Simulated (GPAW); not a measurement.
**Cr2NO2 MXene monolayer in an electric field**

How does Cr2NO2 MXene monolayer screen a perpendicular field?

Method: GPAW, PAW setups; layer in a repeated cell with vacuum, relaxation of atoms and in-plane cell, in the first sound run; inputs show where later runs differ, in GPAW 26.7.0.

## 1. Starting point

The cell holds 5 atoms: 2 O, 2 Cr and 1 N. Cell: a = 2.764 Å, b = 2.764 Å, c = 20.284 Å, α = 90.0°, β = 90.0°, γ = 120.0°. Vacuum lies along c.

## 2. Relaxation

The atoms are relaxed first, since the surface dipole, and with it the work function, follows the positions of the outer layers.

Contents of run.py:

```python
import json
import numpy as np
from ase import Atoms
from ase.filters import FrechetCellFilter
from ase.optimize import BFGS
from gpaw import GPAW, PW

slab = Atoms(
    ['O', 'Cr', 'N', 'Cr', 'O'],
    positions=[
        [-0.00000, 1.59607, 8.00000],
        [1.38224, 0.79804, 9.05094],
        [0.00000, 0.00000, 10.14173],
        [-0.00000, 1.59607, 11.23252],
        [1.38224, 0.79804, 12.28346]],
    cell=[[2.76448, 0.0, 0.0], [-1.38224, 2.39411, 0.0], [0.0, 0.0, 20.2835]],
    pbc=[True, True, True],
    magmoms=[0.0, 2.0, 0.0, 2.0, 0.0])

slab.calc = GPAW(mode=PW(600), xc='PBE', kpts={'size': (12, 12, 1), 'gamma': True},
                 occupations={'name': 'fermi-dirac', 'width': 0.05}, nbands='160%',
                 convergence={'density': 1e-05}, maxiter=200,
                 symmetry={'tolerance': 1e-3}, txt='slab.txt')
result = {}
# The in-plane cell is free; stress needs a cell that repeats along all three vectors
path = []
opt = BFGS(FrechetCellFilter(slab, mask=[1, 1, 0, 0, 0, 1]), maxstep=0.2)
opt.attach(lambda: path.append((slab.get_potential_energy(), slab.positions.tolist(), slab.get_forces().tolist())))
result['relaxed'] = bool(opt.run(fmax=0.02, steps=45))
result['path'] = path
result['cell'] = slab.cell.tolist()
print('in-plane lattice', slab.cell.cellpar().round(4)[[0, 1, 5]])
energy = slab.get_potential_energy()
fermi = slab.calc.get_fermi_level()
v = slab.calc.get_electrostatic_potential().mean((0, 1)) - fermi
n = slab.calc.get_pseudo_density().mean((0, 1))
L = slab.cell[2, 2]
z = np.arange(len(v)) * L / len(v)
low, high = slab.positions[:, 2].min(), slab.positions[:, 2].max()
below, above = np.interp([low - 5.8, high + 5.8], z, v)
slopes = [np.interp(x, z, np.gradient(v, z)) for x in (low - 5.8, high + 5.8)]
eps = np.array([[slab.calc.get_eigenvalues(k, s) for k in range(len(slab.calc.get_ibz_k_points()))]
                for s in range(slab.calc.get_number_of_spins())]) - fermi
top, bottom = eps[eps < 0].max(), eps[eps > 0].min()
dipole = slab.get_dipole_moment()[2]
print(f'energy {energy:.4f} eV, Fermi level {fermi:.4f} eV, dipole {dipole:.5f} e A')
print(f'potential 5.8 A off the faces, from the Fermi level: lower {below:.4f} eV, upper {above:.4f} eV')
print(f'slope of the potential there: lower {slopes[0]:.5f}, upper {slopes[1]:.5f} eV/A')
print(f'nearest levels on the mesh: {top:.4f} and {bottom:.4f} eV')
print('magnetic moment', round(slab.get_magnetic_moment(), 3))
result.update(energy=energy, fermi=fermi, dipole=dipole, below=below, above=above, slopes=slopes, edges=[top, bottom],
              z=z.tolist(), v=v.tolist(), n=n.tolist(), positions=slab.positions.tolist(),
              forces=slab.get_forces(apply_constraint=False).tolist(), moments=slab.get_magnetic_moments().tolist())
json.dump(result, open('result.json', 'w'))
```

Started as:

```bash
> OMP_NUM_THREADS=1 OPENBLAS_NUM_THREADS=1 python run.py
```

Log:

```text
Step          Energy          fmax
BFGS:    0      -41.968438        2.505365
BFGS:    1      -42.208265        1.686657
BFGS:    2      -42.921828        1.135982
BFGS:    3      -42.908732        2.870053
BFGS:    4      -43.185856        0.673879
BFGS:    5      -43.195503        0.308941
BFGS:    6      -43.208878        0.206289
BFGS:    7      -43.227748        0.222322
BFGS:    8      -43.236721        0.242014
BFGS:    9      -43.258673        0.202215
BFGS:   10      -43.269848        0.098178
BFGS:   11      -43.269609        0.025601
BFGS:   12      -43.266715        0.003270
in-plane lattice [  2.9087   2.9087 120.    ]
energy -43.2530 eV, Fermi level -1.7400 eV, dipole -0.00030 e A
potential 5.8 A off the faces, from the Fermi level: lower 6.3947 eV, upper 6.3975 eV
slope of the potential there: lower -0.00129, upper 0.00002 eV/A
nearest levels on the mesh: -0.0024 and 0.0078 eV
magnetic moment 5.0
```

Run time: 28 min. Hardware: 1 thread of Intel Xeon Platinum 8259CL at 2.50GHz (Skylake/Cascade Lake), shared host; peak memory 0.59 GiB.

This step gave:

```yaml
dipole_along_the_normal: -2.96e-4 e·Å
levels_nearest_the_fermi_level_on_the_mesh: -0.002371, 0.007840 eV from the Fermi level
site_moments: -0.02132, 2.391, -0.02245, 2.391, -0.02132 μB
sum_of_the_site_moments: 4.717 μB
```

The electrostatic potential energy of an electron (without an applied field's), less the Fermi level, planar mean oscillates, so the rows of the table below give means over windows of 1.35 Å about each position, cut where the curve ends. Its maxima inside the range that stand out by 2 % of the span (Å: eV): 8.3: -11.5, 9.6: -5.21, 10.6: -5.21, 12.0: -11.5. Its minima: 8.0: -13.4, 8.9: -18.3, 10.1: -13.4, 11.4: -18.3, 12.3: -13.3.

Electrostatic potential energy of an electron (without an applied field's), less the Fermi level, planar mean against z; means over each step:

```
z (Å)  electrostatic potential energy of an electron (without an applied field's), less the Fermi level, planar mean (eV)
 0.68                                                                                                                6.40
 2.03                                                                                                                6.39
 3.38                                                                                                                6.39
 4.73                                                                                                                6.39
 6.08                                                                                                                6.32
 7.43                                                                                                              -0.952
 8.78                                                                                                               -13.8
10.13                                                                                                               -8.04
11.48                                                                                                               -13.6
12.83                                                                                                               -1.41
14.18                                                                                                                6.32
15.53                                                                                                                6.40
16.88                                                                                                                6.40
18.23                                                                                                                6.40
19.58                                                                                                                6.40
```

Table of pseudo valence density, planar mean by z:

z (Å), pseudo valence density, planar mean (e/Å³) and a bar:
```
      5.0       0.00 
      5.5       0.00 
      6.0       0.00 
      6.5       0.01 
      7.0       0.07 ##
      7.5       0.45 #############
      8.0       1.05 ##############################
      8.5       0.72 #####################
      9.0       0.61 ##################
      9.5       0.48 ##############
     10.0       0.74 #####################
     10.5       0.64 ##################
     11.0       0.47 ##############
     11.5       0.68 ####################
     12.0       0.87 #########################
     12.5       0.90 ##########################
     13.0       0.20 ######
     13.5       0.03 #
     14.0       0.00 
     14.5       0.00 
     15.0       0.00 
     15.5       0.00
```

Site moment by atom:

```
atom  site moment (μB)
  O1             -0.02
 Cr2              2.39
  N3             -0.02
 Cr4              2.39
  O5             -0.02
```

The relaxation lowered the energy of the cell by 1.31 eV (energies extrapolated to zero smearing; the optimiser's log prints free energies). The largest force left on a free atom is 5.9e-4 eV/Å.

## 3. Plane waves, PBE

With the geometry fixed, the planar mean of the potential gives the vacuum level on each side.

This step: GPAW, PAW setups; slab in vacuum (GPAW 26.7.0).

The cell differs from the one that the last finished run ended in (c 20.284 → 20.374 Å).

Edit run.py of step 2 so:

```diff
@@ -3,4 +3,2 @@
 from ase import Atoms
-from ase.filters import FrechetCellFilter
-from ase.optimize import BFGS
 from gpaw import GPAW, PW
@@ -10,24 +8,17 @@
     positions=[
-        [-0.00000, 1.59607, 8.00000],
-        [1.38224, 0.79804, 9.05094],
-        [0.00000, 0.00000, 10.14173],
-        [-0.00000, 1.59607, 11.23252],
-        [1.38224, 0.79804, 12.28346]],
-    cell=[[2.76448, 0.0, 0.0], [-1.38224, 2.39411, 0.0], [0.0, 0.0, 20.2835]],
-    pbc=[True, True, True],
+        [-0.00000, 1.67933, 8.00000],
+        [1.45434, 0.83967, 8.90347],
+        [-0.00000, -0.00000, 10.18689],
+        [-0.00000, 1.67933, 11.47031],
+        [1.45434, 0.83967, 12.37379]],
+    cell=[[2.90868, -0.0, 0.0], [-1.45434, 2.519, 0.0], [0.0, 0.0, 20.3738]],
+    pbc=[True, True, False],
     magmoms=[0.0, 2.0, 0.0, 2.0, 0.0])
 
-slab.calc = GPAW(mode=PW(600), xc='PBE', kpts={'size': (12, 12, 1), 'gamma': True},
+slab.calc = GPAW(mode=PW(500), xc='PBE', kpts={'size': (12, 12, 1), 'gamma': True},
                  occupations={'name': 'fermi-dirac', 'width': 0.05}, nbands='160%',
                  convergence={'density': 1e-05}, maxiter=200,
+                 poissonsolver={'dipolelayer': 'xy'},
                  symmetry={'tolerance': 1e-3}, txt='slab.txt')
 result = {}
-# The in-plane cell is free; stress needs a cell that repeats along all three vectors
-path = []
-opt = BFGS(FrechetCellFilter(slab, mask=[1, 1, 0, 0, 0, 1]), maxstep=0.2)
-opt.attach(lambda: path.append((slab.get_potential_energy(), slab.positions.tolist(), slab.get_forces().tolist())))
-result['relaxed'] = bool(opt.run(fmax=0.02, steps=45))
-result['path'] = path
-result['cell'] = slab.cell.tolist()
-print('in-plane lattice', slab.cell.cellpar().round(4)[[0, 1, 5]])
 energy = slab.get_potential_energy()
```

Log:

```text
energy -42.1322 eV, Fermi level -1.7472 eV, dipole -0.00007 e A
potential 5.8 A off the faces, from the Fermi level: lower 6.3853 eV, upper 6.3903 eV
slope of the potential there: lower -0.00096, upper 0.00096 eV/A
nearest levels on the mesh: -0.0051 and 0.0119 eV
magnetic moment 5.0
```

The job ended after 94 s (1 thread; peak memory 0.28 GiB).

This step gave:

```
dipole along the normal                    : -7.02e-5 e·Å
levels nearest the Fermi level on the mesh : -0.005054, 0.01187 eV from the Fermi level
upper work function                        : 6.390 eV
lower work function                        : 6.385 eV
site moments                               : -0.02148, 2.390, -0.02248, 2.390, -0.02148 μB
sum of the site moments                    : 4.715 μB
```

The electrostatic potential energy of an electron (without an applied field's), less the Fermi level, planar mean oscillates, so the rows of the table below give means over windows of 1.41 Å about each position, cut where the curve ends. Its maxima inside the range that stand out by 2 % of the span (Å: eV): 8.3: -11.6, 9.7: -5.27, 10.7: -5.27, 12.1: -11.6. Its minima: 8.1: -13.2, 8.9: -18.3, 10.2: -13.4, 11.5: -18.3, 12.3: -13.2.

Table of electrostatic potential energy of an electron (without an applied field's), less the Fermi level, planar mean by z; means over each step:

z (Å), electrostatic potential energy of an electron (without an applied field's), less the Fermi level, planar mean (eV) and a bar from the least value:
```
     0.70        6.4 ##############################
     2.11        6.4 ##############################
     3.52        6.4 ##############################
     4.93        6.4 ##############################
     6.34        6.2 ##############################
     7.75       -4.7 #############
     9.16      -12.1 ##
    10.57       -9.5 ######
    11.98      -13.2 
    13.39        4.6 ###########################
    14.80        6.4 ##############################
    16.21        6.4 ##############################
    17.62        6.4 ##############################
    19.03        6.4 ##############################
```

Pseudo valence density, planar mean against z:

z (Å), pseudo valence density, planar mean (e/Å³) and a bar:
```
     0.00       0.00 
     0.57       0.00 
     1.13       0.00 
     1.70       0.00 
     2.26       0.00 
     2.64       0.00 
     3.21       0.00 
     3.77       0.00 
     4.34       0.00 
     4.90       0.00 
     5.47       0.00 
     6.04       0.00 
     6.60       0.01 
     7.17       0.11 ###
     7.55       0.45 #############
     8.11       1.05 ##############################
     8.68       0.68 ####################
     9.24       0.50 ##############
     9.81       0.62 ##################
    10.38       0.73 #####################
    10.94       0.46 #############
    11.51       0.68 ####################
    12.07       0.90 ##########################
    12.64       0.75 ######################
    13.02       0.22 ######
    13.58       0.02 #
    14.15       0.00 
    14.71       0.00 
    15.28       0.00 
    15.85       0.00 
    16.41       0.00 
    16.98       0.00 
    17.54       0.00 
    17.92       0.00 
    18.49       0.00 
    19.05       0.00 
    19.62       0.00 
    20.19       0.00
```

Force by atom:

```
atom  x (eV/Å)  y (eV/Å)  z (eV/Å)    size
  O1    0.0000    0.0000   -0.0590  0.0590
 Cr2    0.0000    0.0000   -0.0197  0.0197
  N3    0.0000    0.0000    0.0000  0.0000
 Cr4    0.0000    0.0000    0.0197  0.0197
  O5    0.0000    0.0000    0.0590  0.0590
```

The potential is flat to 9.6e-4 eV/Å where it is read, so the vacuum is wide enough.

## 4. In a field

A uniform field along the normal polarises the slab; the atoms stay fixed, so this is the electronic response alone.

Edit run.py of step 3 so:

```diff
@@ -4,2 +4,3 @@
 from gpaw import GPAW, PW
+from gpaw.external import ConstantElectricField
 
@@ -21,2 +22,3 @@
                  poissonsolver={'dipolelayer': 'xy'},
+                 external=ConstantElectricField(-0.2, [0, 0, 1]),
                  symmetry={'tolerance': 1e-3}, txt='slab.txt')
```

Log:

```text
energy -42.1356 eV, Fermi level -1.7482 eV, dipole -0.04466 e A
potential 5.8 A off the faces, from the Fermi level: lower 5.8380 eV, upper 6.9409 eV
slope of the potential there: lower -0.00099, upper 0.00098 eV/A
nearest levels on the mesh: -0.0043 and 0.0116 eV
magnetic moment 5.0
```

The job ended after 13 min (1 thread; peak memory 0.54 GiB).

This step gave:

* dipole along the normal: -0.04466 e·Å
* levels nearest the Fermi level on the mesh: -0.004294, 0.01159 eV from the Fermi level
* site moments: -0.02271, 2.386, -0.02247, 2.395, -0.02022 μB
* potential below the slab, the applied field's own ramp left out: 5.838 eV from the Fermi level
* potential above the slab, the applied field's own ramp left out: 6.941 eV from the Fermi level

The electrostatic potential energy of an electron (without an applied field's), less the Fermi level, planar mean oscillates, so the rows of the table below give means over windows of 1.41 Å about each position, cut where the curve ends. Its maxima inside the range that stand out by 2 % of the span (Å: eV): 8.3: -12.0, 9.7: -5.37, 10.7: -5.18, 12.1: -11.2. Its minima: 8.1: -13.6, 8.9: -18.5, 10.2: -13.4, 11.5: -18.0, 12.3: -12.8.

Table of electrostatic potential energy of an electron (without an applied field's), less the Fermi level, planar mean by z; means over each step:

```
z (Å)  electrostatic potential energy of an electron (without an applied field's), less the Fermi level, planar mean (eV)
 0.70                                                                                                                5.91
 2.11                                                                                                                5.84
 3.52                                                                                                                5.84
 4.93                                                                                                                5.83
 6.34                                                                                                                5.68
 7.75                                                                                                               -5.12
 9.16                                                                                                               -12.3
10.57                                                                                                               -9.47
11.98                                                                                                               -12.8
13.39                                                                                                                5.12
14.80                                                                                                                6.92
16.21                                                                                                                6.94
17.62                                                                                                                6.94
19.03                                                                                                                6.94
```

Force by atom:

```
atom  x (eV/Å)  y (eV/Å)  z (eV/Å)   size
  O1     0.000    -0.001    -0.011  0.011
 Cr2     0.000    -0.001    -0.072  0.072
  N3     0.000     0.000     0.003  0.003
 Cr4     0.000     0.002    -0.031  0.032
  O5     0.000     0.001     0.109  0.109
```

The dipole is now -0.0447 e Å, against -7.0e-5 in the run without a field.

(Part 1 of 2 ends here.)

[Logs are printed without paths, hosts, clocks, repeated set-up lines and the standing remarks that a program may print on its own settings, such as how far it seeks lower states.]

[Hosts, paths, dates, database ids (printed as entryN), source tags and the programs' standing remarks are cut or masked in the printed files.]
